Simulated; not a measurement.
# A BaO/NaCl heterostructure: alignment and tunnelling, part 4 of 5

Is the second crystal in BaO/NaCl a barrier for electrons, for holes, or both? The lead is BaO rock salt(001) and the layer set into it NaCl rock salt(001), on a common net of side 3.96 Å (+0.0 % and -1.6 % against typed lattice constants near PBE's). Layer spacings come from each crystal relaxed along the normal on that net, and the joins take the mean spacing. The first steps treat the bulk crystals alone. PBEsol has lattice constants of its own, so the true strain differs.

PBEsol DFT, plane waves, PAW files (the session's first sound run).

So far, slowest decay in the lead, at its filling level (Å⁻¹): step 6 (T(E) of the stack, stack BaO 7 / NaCl 1, barrier thickness …) 0.240.

### Step 10. Transmission through the layer, stack BaO 7 / NaCl 5, barrier thickness 13.96 Å

Level of this step: PBEsol DFT, plane waves, PAW files; ballistic transmission by layer matching, the first crystal as both leads.

System of this step: BaO (7) / NaCl (5). The cell holds 24 atoms: 7 O, 7 Ba, 5 Cl and 5 Na. Its edges and angles: a = 3.960 Å, b = 3.960 Å, c = 32.962 Å, α = 90.0°, β = 90.0°, γ = 90.0°. Regions: 0: BaO, 14 atoms (7 O and 7 Ba); 1: NaCl, 10 atoms (5 Cl and 5 Na). The structure's axis is c.

A thicker layer on the same net, with the same lead.

input.yaml

```yaml
crystal:
  lattice:
    - [3.96, 0.0, 0.0]
    - [0.0, 3.96, 0.0]
    - [0.0, 0.0, 32.9621923523]
  atoms:
    - { symbol: O, position: [0.0, 0.0, 0.0] }
    - { symbol: Ba, position: [0.5, 0.5, 0.0] }
    - { symbol: O, position: [0.5, 0.5, 0.0821381563] }
    - { symbol: Ba, position: [0.0, 0.0, 0.0821381563] }
    - { symbol: O, position: [0.0, 0.0, 0.1642763125] }
    - { symbol: Ba, position: [0.5, 0.5, 0.1642763125] }
    - { symbol: O, position: [0.5, 0.5, 0.2464144688] }
    - { symbol: Ba, position: [0.0, 0.0, 0.2464144688] }
    - { symbol: O, position: [0.0, 0.0, 0.3285526251] }
    - { symbol: Ba, position: [0.5, 0.5, 0.3285526251] }
    - { symbol: O, position: [0.5, 0.5, 0.4106907814] }
    - { symbol: Ba, position: [0.0, 0.0, 0.4106907814] }
    - { symbol: O, position: [0.0, 0.0, 0.4928289376] }
    - { symbol: Ba, position: [0.5, 0.5, 0.4928289376] }
    - { symbol: Cl, position: [0.5, 0.5, 0.5764013064] }
    - { symbol: Na, position: [0.0, 0.0, 0.5764013064] }
    - { symbol: Cl, position: [0.0, 0.0, 0.6614078876] }
    - { symbol: Na, position: [0.5, 0.5, 0.6614078876] }
    - { symbol: Cl, position: [0.5, 0.5, 0.7464144688] }
    - { symbol: Na, position: [0.0, 0.0, 0.7464144688] }
    - { symbol: Cl, position: [0.0, 0.0, 0.83142105] }
    - { symbol: Na, position: [0.5, 0.5, 0.83142105] }
    - { symbol: Cl, position: [0.5, 0.5, 0.9164276313] }
    - { symbol: Na, position: [0.0, 0.0, 0.9164276313] }
kpoints:
  mp_grid: { grid: [6, 6, 1] }
scf:
  occupations: { method: fixed }
  max_iter: 120
hamiltonian:
  xc: pbesol
output:
  eigenvalues: true
  dos: { projected: true, e_range: [-5, 7], de: 0.05 }
  transmission:
    leads: [[6, 8]]
    kpoints: [[0.0, 0.0]]
    e_range: [-1.5, 3.7]
    de: 0.07
  write_potential: true
  write_density: true
  volumetric_format: npy
checkpoint:
  write: b5.run
  compress: false
  write_wavefunctions: false
```

Launch:

```bash
$ dft run input.yaml --threads 8 --pin off --max-ram 20480MiB --backend cpu --events-out ev --progress --plain --runs-dir out
```

Numbers of over 12 decimals in the logs are rounded to 6 here.

The program printed:

```text
[...]
Crystal: 24 atoms, lattice volume = 516.900 Å³
Basis set: ecut = 420 eV, 10191 PW (Γ)
Bands: 120, of which v1, the nominal top of the filled ones, is band 96 counted from 1 (95 counted from 0)
Symmetry: 16 space group operations
[...]
k-points: 10 of 36
[...]
k-point 9: bands = [... 92 lower, 6.6751, 6.6751, 6.6877, 6.6877, 8.8875, 8.8875, 9.3866, 9.3866, ... 20 higher]
--- Transmission ---
  basis      : 137 plane waves across, 51 finite elements along
  points     : 1, as listed
[...]
channels       : 0.000000e0 a spin
[...]
slowest decay  : 0.2424 /Å at (0.0000, 0.0000)
  junction   : crystal 0 to crystal 0, 9.25 to 39.51 Å
    transmission   : 0.000000e0 a spin
[...]
[key lines of the parts left out:]
SCF converged after 10 iterations
Free energy (F): -57683.069085 eV
Fermi energy:    6.690969 eV
```

Run time: 4.1 s. Hardware: 8 threads of AMD EPYC 9R45, shared host; peak memory 2.9 GiB; 29 s of CPU time.

One spin. Table of transmission, mean over the listed wavevectors by energy, zero at the highest filled level on the SCF mesh:

| energy (eV) | transmission, mean over the listed wavevectors |
| --- | --- |
| -1.50 | 0 |
| -1.36 | 1.9e-5 |
| -1.22 | 4.8e-5 |
| -1.08 | 7.3e-5 |
| -0.94 | 9.1e-5 |
| -0.80 | 9.8e-5 |
| -0.66 | 9.3e-5 |
| -0.52 | 7.1e-5 |
| -0.38 | 2.8e-5 |
| -0.24 | 6.2e-9 |
| -0.10 | 3.8e-9 |
| -0.03 | 3.7e-9 |
| 0.04 | 3.3e-9 |
| 0.18 | 0 |
| 0.32 | 0 |
| 0.46 | 0 |
| 0.60 | 0 |
| 0.74 | 0 |
| 0.88 | 0 |
| 1.02 | 0 |
| 1.16 | 0 |
| 1.30 | 0 |
| 1.44 | 0 |
| 1.58 | 0 |
| 1.72 | 0 |
| 1.86 | 0 |
| 2.00 | 1.9e-11 |
| 2.14 | 9.9e-11 |
| 2.28 | 3.2e-10 |
| 2.42 | 8.9e-10 |
| 2.56 | 2.2e-9 |
| 2.70 | 5.4e-9 |
| 2.84 | 1.2e-8 |
| 2.98 | 2.9e-8 |
| 3.12 | 6.5e-8 |
| 3.26 | 1.5e-7 |
| 3.40 | 3.6e-7 |
| 3.54 | 0.103 |
| 3.68 | 0.383 |

At the listed wavevectors the lead's channels close after +0.11 eV and open again at +1.93 eV (grid energies). At +2.13 eV, 0.2 eV over the upper of these grid energies, the mean transmission is 9.2e-11, and at -0.09 eV it is 3.8e-9. In the worse lead the potential repeats within 2.4 meV, which the program lets pass.

### Step 11. The series together

Times are for 8 threads of AMD EPYC 9R45, shared host. The series side by side:

| no. | barrier thickness (Å) | potential step in the lower lead (meV) | time | memory (GiB) |
| --- | --- | --- | --- | --- |
| 1 | 2.75 | 0.8 | 2.1 s | 1.6 |
| 2 | 5.56 | 1.7 | 2.9 s | 1.9 |
| 3 | 8.36 | 1.7 | 2.9 s | 2.2 |
| 4 | 11.16 | 2 | 3.8 s | 2.6 |
| 5 | 13.96 | 2.4 | 4.1 s | 2.9 |

The runs together. Table of transmission, mean over the listed wavevectors by energy, zero at the highest filled level on the SCF mesh:

| energy (eV) | 2.75 | 5.56 | 8.36 | 11.16 | 13.96 |
| --- | --- | --- | --- | --- | --- |
| -1.5000 | 0 | 0 | 0 | 0 | 0 |
| -1.2200 | 0.291 | 0.0273 | 0.00333 | 4.0e-4 | 4.8e-5 |
| -1.0100 | 0.427 | 0.0476 | 0.00580 | 6.9e-4 | 8.3e-5 |
| -0.8000 | 0.472 | 0.0557 | 0.00682 | 8.2e-4 | 9.8e-5 |
| -0.7300 | 0.466 | 0.0547 | 0.00670 | 8.0e-4 | 9.7e-5 |
| -0.5200 | 0.365 | 0.0384 | 0.00463 | 5.7e-4 | 7.1e-5 |
| -0.2400 | 0.0745 | 0.00117 | 1.9e-5 | 2.4e-7 | 6.2e-9 |
| -0.0300 | 0.0419 | 7.3e-4 | 1.2e-5 | 1.8e-7 | 3.7e-9 |
| 0.2500 | 0 | 0 | 0 | 0 | 0 |
| 0.5300 | 0 | 0 | 0 | 0 | 0 |
| 0.7400 | 0 | 0 | 0 | 0 | 0 |
| 1.0200 | 0 | 0 | 0 | 0 | 0 |
| 1.2300 | 0 | 0 | 0 | 0 | 0 |
| 1.5100 | 0 | 0 | 0 | 0 | 0 |
| 1.7200 | 0 | 0 | 0 | 0 | 0 |
| 2.0000 | 0.00556 | 3.2e-5 | 2.8e-7 | 2.3e-9 | 1.9e-11 |
| 2.2800 | 0.0267 | 2.5e-4 | 2.8e-6 | 3.0e-8 | 3.2e-10 |
| 2.4900 | 0.0482 | 5.9e-4 | 8.0e-6 | 1.1e-7 | 1.4e-9 |
| 2.7700 | 0.0806 | 0.00142 | 2.6e-5 | 4.6e-7 | 8.2e-9 |
| 2.9800 | 0.106 | 0.00245 | 5.6e-5 | 1.3e-6 | 2.9e-8 |
| 3.2600 | 0.140 | 0.00469 | 1.5e-4 | 4.8e-6 | 1.5e-7 |
| 3.4700 | 0.241 | 0.0576 | 0.0609 | 0.316 | 0.0428 |
| 3.6100 | 0.390 | 0.0859 | 0.343 | 0.174 | 0.189 |

### Step 12. Aligning the bands

This step: Band offsets by the line-up of averaged potentials, PBEsol DFT, plane waves, PAW files.

The middles of both crystals in the thickest stack are taken as bulk-like. The averaged potential there ties each bulk run's band edges to one scale.

align.yaml

```yaml
offset:
  left: { bulk: { run: BaO.run }, window: [6.115, 11.53], period: 2.7075 }
  right: { bulk: { run: NaCl.run }, window: [22.953, 27.607], period: 2.802 }
  interface: { run: b5.run, axis: 3 }
```

Launch:

```bash
$ dft align-bands align.yaml -- --threads 8 --pin off
```

The program printed:

```text
valence offset -3.417 eV, conduction offset -0.126 eV (right less left)
  left: levels by pbesol on the potential of pbesol; from 6.12 to 11.53 Å its average varies by 0.0025 eV and climbs by +0.0022; the bulk's density to 0.00 %
  right: levels by pbesol on the potential of pbesol; from 22.95 to 27.61 Å its average varies by 0.0020 eV and climbs by -0.0019; the bulk's density to 0.00 %
  line-up +1.2625 eV
```

Wall time 0.04 s (8 threads).

Numbers from this step:

```
valence-band offset                            : -3.417 eV
conduction-band offset                         : -0.1259 eV
line-up of the mean potentials                 : 1.263 eV
climb of the potential across the left window  : 0.002163 eV
climb of the potential across the right window : -0.001899 eV
```

The valence offset is -3.42 eV. Inside the windows the averaged potential varies by 0.0025 eV at most, within the program's limit of 0.03 eV. By hand: the valence edge lies +3.779 eV from the mean potential in the first crystal and -0.900 eV in the second, and the means differ by +1.263 eV across the join, so the offset is (-0.900) − (+3.779) + (+1.263) = -3.417 eV.

### Step 13. The alignment as a diagram

This step: Band alignment, PBEsol DFT, plane waves, PAW files.

No new run: the edges on one scale.

The band alignment (eV, zero at the valence edge of the left side):

|  | conduction bottom | valence top |
| --- | --- | --- |
| BaO (PBEsol) | 1.72 | 0.00 |
| NaCl (PBEsol) | 1.59 | -3.42 |

### Step 14. Relaxation

This step: PBEsol DFT, plane waves, PAW files.

The stack is relaxed at a fixed cell, since the spacings at the joins were only estimated. The total length stays as laid. The atoms in the middle of the lead are held.

input.yaml, as its differences from that of step 10:

```diff
@@ -37,16 +37,7 @@
   xc: pbesol
+relax:
+  f_tol: 0.03
+  max_steps: 40
+  constraints: [{ sites: [2, 3, 4, 5, 6, 7, 8, 9, 10, 11] }]
 output:
-  eigenvalues: true
-  dos: { projected: true, e_range: [-5, 7], de: 0.05 }
-  transmission:
-    leads: [[6, 8]]
-    kpoints: [[0.0, 0.0]]
-    e_range: [-1.5, 3.7]
-    de: 0.07
-  write_potential: true
-  write_density: true
-  volumetric_format: npy
-checkpoint:
-  write: b5.run
-  compress: false
-  write_wavefunctions: false
+  forces: true
```

Launch:

```bash
$ dft run input.yaml --threads 8 --pin off --max-ram 20480MiB --backend cpu --events-out ev --progress --plain --runs-dir out
```

The program printed:

```text
[...]
Crystal: 24 atoms, lattice volume = 516.900 Å³
Basis set: ecut = 420 eV, 10191 PW (Γ), exchange–correlation on 54×54×450 points (8 copies of the dense FFT grid, shifted against one another)
Bands: 120, of which v1, the nominal top of the filled ones, is band 96 counted from 1 (95 counted from 0)
Symmetry: 16 space group operations
[...]
k-points: 10 of 36
[...]
SCF iter   1: F=—  HF=-57683.230523 eV  |F-HF|=—  |Δ(HF+E_count)|=         —  Δρ=1.12e-2  dr2=7.34e-1  ethr=1.77e-3  ⟨swp⟩=6.5  Hψ=4265  notcnv=0  defer=210
[...]
SCF iter   7: F=-57683.069552 eV  HF=-57683.069554 eV  |F-HF|=1.86e-6  |Δ(HF+E_count)|=   1.79e-5  Δρ=2.47e-5  dr2=4.07e-6  ethr=1.17e-8  ⟨swp⟩=5.0  Hψ=4250  notcnv=0
SCF 1 converged in 7 iterations: F = -57683.069552 eV  dr2 = 4.07e-6
[...]
relax step   1: F+E_penalty+E_count = -57683.06955188 eV  Δ(F+E_penalty+E_count) = +0.000e0 eV  max|allowed force component| = 1.793e0 eV/Å  Δτ_max = 0.0000 Å  (7 SCF iters, dr2 threshold 2.25e-5 eV, accepted)
[...]
SCF iter   7: F=-57683.307502 eV  HF=-57683.307501 eV  |F-HF|=7.25e-7  |Δ(HF+E_count)|=   3.17e-6  Δρ=3.42e-5  dr2=8.08e-6  ethr=5.02e-8  ⟨swp⟩=4.1  Hψ=3294  notcnv=0
SCF 2 converged in 7 iterations: F = -57683.307502 eV  dr2 = 8.08e-6
relax step   2: F+E_penalty+E_count = -57683.30750202 eV  Δ(F+E_penalty+E_count) = -2.380e-1 eV  max|allowed force component| = 1.444e0 eV/Å  Δτ_max = 0.1950 Å  (7 SCF iters, dr2 threshold 1.00e-4 eV, accepted)
SCF iter   1: F=—  HF=-57683.680581 eV  |F-HF|=—  |Δ(HF+E_count)|=         —  Δρ=7.45e-3  dr2=4.69e-1  ethr=1.25e-3  ⟨swp⟩=5.1  Hψ=2863  notcnv=0  defer=207
[...]
SCF iter   7: F=-57683.527635 eV  HF=-57683.527637 eV  |F-HF|=2.21e-6  |Δ(HF+E_count)|=   1.45e-5  Δρ=2.93e-5  dr2=4.91e-6  ethr=4.71e-8  ⟨swp⟩=4.0  Hψ=3140  notcnv=0
SCF 3 converged in 7 iterations: F = -57683.527635 eV  dr2 = 4.91e-6
relax step   3: F+E_penalty+E_count = -57683.52763455 eV  Δ(F+E_penalty+E_count) = -2.201e-1 eV  max|allowed force component| = 1.389e-1 eV/Å  Δτ_max = 0.1132 Å  (7 SCF iters, dr2 threshold 1.00e-4 eV, accepted)
[...]
relax step   4: F+E_penalty+E_count = -57683.53538493 eV  Δ(F+E_penalty+E_count) = -7.750e-3 eV  max|allowed force component| = 2.742e-2 eV/Å  Δτ_max = 0.0273 Å  (6 SCF iters, dr2 threshold 1.21e-6 eV, accepted)
[...]
SCF iter   3: F=-57683.535386 eV  HF=-57683.535385 eV  |F-HF|=1.69e-8  |Δ(HF+E_count)|=   2.33e-8  Δρ=3.28e-6  dr2=7.52e-8  ethr=5.21e-11  ⟨swp⟩=3.0  Hψ=4650  notcnv=0
SCF 5 converged in 3 iterations: F = -57683.535386 eV  dr2 = 7.52e-8
relax step   5: F+E_penalty+E_count = -57683.53538551 eV  Δ(F+E_penalty+E_count) = -5.878e-7 eV  max|allowed force component| = 2.736e-2 eV/Å  Δτ_max = 0.0000 Å  (3 SCF iters, accepted)
SCF converged after 3 iterations
Free energy (F): -57683.535386 eV
[...]
Internal energy: -57683.535386 eV  (E = F + TS)
E sigma→0 (E₀):  -57683.535386 eV
Fermi energy:    6.207491 eV
[...]
--- Forces (eV/Å), atoms counted from 1 ---
  atom   1  O      0.00000000     0.00000000     0.01729250
  atom   2  Ba     0.00000000     0.00000000    -0.02735567
  atom   3  O      0.00000000     0.00000000    -0.02107931
  atom   4  Ba     0.00000000     0.00000000     0.07946259
  atom   5  O      0.00000000     0.00000000     0.04409710
  atom   6  Ba     0.00000000     0.00000000     0.01702602
  atom   7  O      0.00000000     0.00000000     0.00000000
  atom   8  Ba    -0.00000000    -0.00000000     0.00000000
  atom   9  O      0.00000000     0.00000000    -0.04409710
  atom  10  Ba     0.00000000     0.00000000    -0.01702602
  atom  11  O      0.00000000     0.00000000     0.02107931
  atom  12  Ba     0.00000000     0.00000000    -0.07946259
  atom  13  O      0.00000000     0.00000000    -0.01729250
  atom  14  Ba     0.00000000     0.00000000     0.02735567
  atom  15  Cl     0.00000000     0.00000000     0.01424007
  atom  16  Na     0.00000000     0.00000000     0.00911815
  atom  17  Cl     0.00000000     0.00000000    -0.00135299
  atom  18  Na     0.00000000     0.00000000    -0.01833119
  atom  19  Cl     0.00000000    -0.00000000     0.00000000
  atom  20  Na     0.00000000    -0.00000000     0.00000000
  atom  21  Cl     0.00000000     0.00000000     0.00135299
  atom  22  Na     0.00000000     0.00000000     0.01833119
  atom  23  Cl     0.00000000     0.00000000    -0.01424007
  atom  24  Na     0.00000000     0.00000000    -0.00911815
  max |Σ_I F_I| component: 1.73e-18 eV/Å
--- Relaxed structure (5 steps of the walk, 5 accepted, 0 SCFs on fresh bases) ---
  F+E_penalty+E_count = -57683.53538551 eV   max|allowed force component| = 2.736e-2 eV/Å
  atoms:
    - { symbol: O, position: [0, 0, 0.00216229] }
    - { symbol: Ba, position: [0.500000, 0.500000, 0.00245125] }
    - { symbol: O, position: [0.500000, 0.500000, 0.082138] }
    - { symbol: Ba, position: [0.0, 0.0, 0.082138] }
    - { symbol: O, position: [0.0, 0.0, 0.164276] }
    - { symbol: Ba, position: [0.500000, 0.500000, 0.164276] }
    - { symbol: O, position: [0.500000, 0.500000, 0.246414] }
    - { symbol: Ba, position: [0.0, 0.0, 0.246414] }
    - { symbol: O, position: [0.0, 0.0, 0.328553] }
    - { symbol: Ba, position: [0.500000, 0.500000, 0.328553] }
    - { symbol: O, position: [0.500000, 0.500000, 0.410691] }
    - { symbol: Ba, position: [0.0, 0.0, 0.410691] }
    - { symbol: O, position: [0, 0, 0.490667] }
    - { symbol: Ba, position: [0.500000, 0.500000, 0.490378] }
    - { symbol: Cl, position: [0.500000, 0.500000, 0.581965] }
    - { symbol: Na, position: [0, 0, 0.572274] }
    - { symbol: Cl, position: [0, 0, 0.661616] }
    - { symbol: Na, position: [0.500000, 0.500000, 0.664192] }
    - { symbol: Cl, position: [0.500000, 0.500000, 0.746414] }
    - { symbol: Na, position: [0, 0, 0.746414] }
    - { symbol: Cl, position: [0, 0, 0.831213] }
    - { symbol: Na, position: [0.500000, 0.500000, 0.828637] }
    - { symbol: Cl, position: [0.500000, 0.500000, 0.910864] }
    - { symbol: Na, position: [0, 0, 0.920555] }
```

Elapsed: 6.9 s, on 8 threads; peak memory 2.9 GiB; 50 s of CPU time.

The steps of the relaxation:

| step | energy less that of the first step (eV) | largest force component (eV/Å) |
| --- | --- | --- |
| 1 | 0.0000 | 1.7930 |
| 2 | -0.2380 | 1.4445 |
| 3 | -0.4581 | 0.1389 |
| 4 | -0.4658 | 0.0274 |
| 5 | -0.4658 | 0.0274 |

Forces are held to the 16 operations that the run works with; a distortion that breaks them can't arise in this run.

The atoms that moved most (Å):

| atom | dx | dy | dz | length |
| --- | --- | --- | --- | --- |
| Cl23 | 0.000 | 0.000 | -0.183 | 0.183 |
| Cl15 | 0.000 | 0.000 | 0.183 | 0.183 |
| Na16 | 0.000 | 0.000 | -0.136 | 0.136 |
| Na24 | 0.000 | 0.000 | 0.136 | 0.136 |
| Na18 | 0.000 | 0.000 | 0.092 | 0.092 |
| Na22 | 0.000 | 0.000 | -0.092 | 0.092 |
| Ba2 | 0.000 | 0.000 | 0.081 | 0.081 |
| Ba14 | 0.000 | 0.000 | -0.081 | 0.081 |

This step gave:

| Property | Result |
| --- | --- |
| free energy | -57683.5354 eV |
| Fermi energy | 6.207 eV |

The largest force component on a free atom ends at 0.027 eV/Å.

(Continued in part 5 of 5.)

[Logs are printed without paths, hosts, clocks, repeated set-up lines and the standing remarks that a program may print on its own settings, such as how far it seeks lower states.]

[Hosts, paths, dates, database ids (printed as entryN), source tags and the programs' standing remarks are cut or masked in the printed files.]
